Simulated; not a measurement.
# Anchor groups on (CH2)6 between Au (111), adatom

How much does the anchor group change the conductance?

Set-up. Plane waves with PAW datasets, PBE, no spin-orbit coupling. The bridge and the tips are relaxed, the rest of the electrodes held; T(E) comes from matching to semi-infinite leads, and G is the program's own average at 300 K. Faces are 3×3 cells of 47 to 74 metal atoms in all. The error column is the largest term of the program's estimate.

Results:

| ends | G (G₀) | error term of G (%) | gap of the free, hydrogen-closed molecule (eV) |
| --- | --- | --- | --- |
| methyl sulfide ends | 4.6e-4 | 337 | - |
| thiolate ends | 0.0051 | 283 | 4.60 |
| direct metal-carbon ends | 0.079 | 273 | - |

What this shows: The conductance runs from 4.6e-4 G₀ (methyl sulfide ends) to 0.079 G₀ (direct metal-carbon ends), 2.2 decades.

**Limits.** One built geometry a row, whose anchor torsions and contact lengths can move G severalfold; rows with an error term over 50 % are rough, and junctions over 400 %, saturated chains with a gauche kink, phenylene ethynylenes twisted by over 30°, acetylide ends, chain electrodes and runs without the program's own G are left out. Semilocal functionals put frontier levels too near the Fermi level, so values are too high as a rule, most of all where a resonance reaches the Fermi level. No row is spin-polarised. Runs on some systems are kept out of this data set and are not in the table, so it may lack members of the series.

Measured cost of this study's runs, whether or not they are used above (PBE, cutoff 420 eV), on shared hosts:

| run | formula | atoms | k-mesh | hardware | wall time |
| --- | --- | --- | --- | --- | --- |
| SCF, transmission and DOS | H9Au37C4S | 102 | 4×4×1 | 1 × NVIDIA GB200 (shared by up to 2 runs) with 16 threads of Arm Neoverse V2 | 8.7 min |
| relaxation of atoms | H7C3S | 22 | 1×1×1 | 16 threads of AMD EPYC 7R43 (Zen 3) | 20 s |
| SCF, transmission and DOS | H12Au47C6S2 | 67 | 4×4×1 | 16 threads of AMD EPYC 7R43 (Zen 3) | 54 min |
| SCF, transmission and DOS | H6Au37C3 | 92 | 4×4×1 | 1 × NVIDIA GB200 (shared by up to 2 runs) with 16 threads of Arm Neoverse V2 | 7.5 min |
